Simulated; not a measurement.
Computed results, one entry a study.

### Zr2NOS MXene monolayer in a perpendicular field

The cell holds 5 atoms: 1 S, 2 Zr, 1 N and 1 O. Its edges and angles: a = 3.315 Å, b = 3.315 Å, c = 23.207 Å, α = 90.0°, β = 90.0°, γ = 120.0°. Vacuum lies along c.

```
method                                     : plane-wave DFT, PBE-D3(BJ), built-in PAW (set soft_1); PAW set soft_1 (and 1 further level or step)
program                                    : unnamed code
settings of one run                        : cutoff 420 eV, 18×18×1 k-mesh, smearing width 0.02585 eV, 1 layers, stack Zr2NOS MXene monolayer, PAW set soft 1
cost                                       : 4 runs, 6.4 min in all on 2 threads of Arm Neoverse V1, shared host (the runs of this entry)
notes                                      : The program’s warnings: xc potential rough in thin density. There is no gap over 0.03 eV, with or without the field. The first relaxation ran with spin and lost its moment, and the later runs have none; other magnetic states were not tried. Spin-orbit coupling is left out. The MXene’s terminations sit over the metal atoms of its far layer; the site over carbon or nitrogen, which some compounds prefer, was not run.
gap without field                          : none
work function, upper face                  : 4.57 eV
step between the vacuum levels             : -1.12 eV
equivalent conductor thickness, atoms held : 6.61 Å
```

The induced dipole equals that of a perfect conductor 6.61 Å thick, while the outer atoms lie 5.21 Å apart. The two faces differ: the vacuum level above lies 1.12 eV lower than the one below.

[Logs are printed without paths, hosts, clocks, repeated set-up lines and the standing remarks that a program may print on its own settings, such as how far it seeks lower states.]

[Hosts, paths, dates, database ids (printed as entryN), source tags and the programs' standing remarks are cut or masked in the printed files.]

[Maps of the electrostatic potential energy from the program leave out the sawtooth potential of an applied field or a dipole correction, so their vacuum need not be flat; planar profiles and work functions include it.]
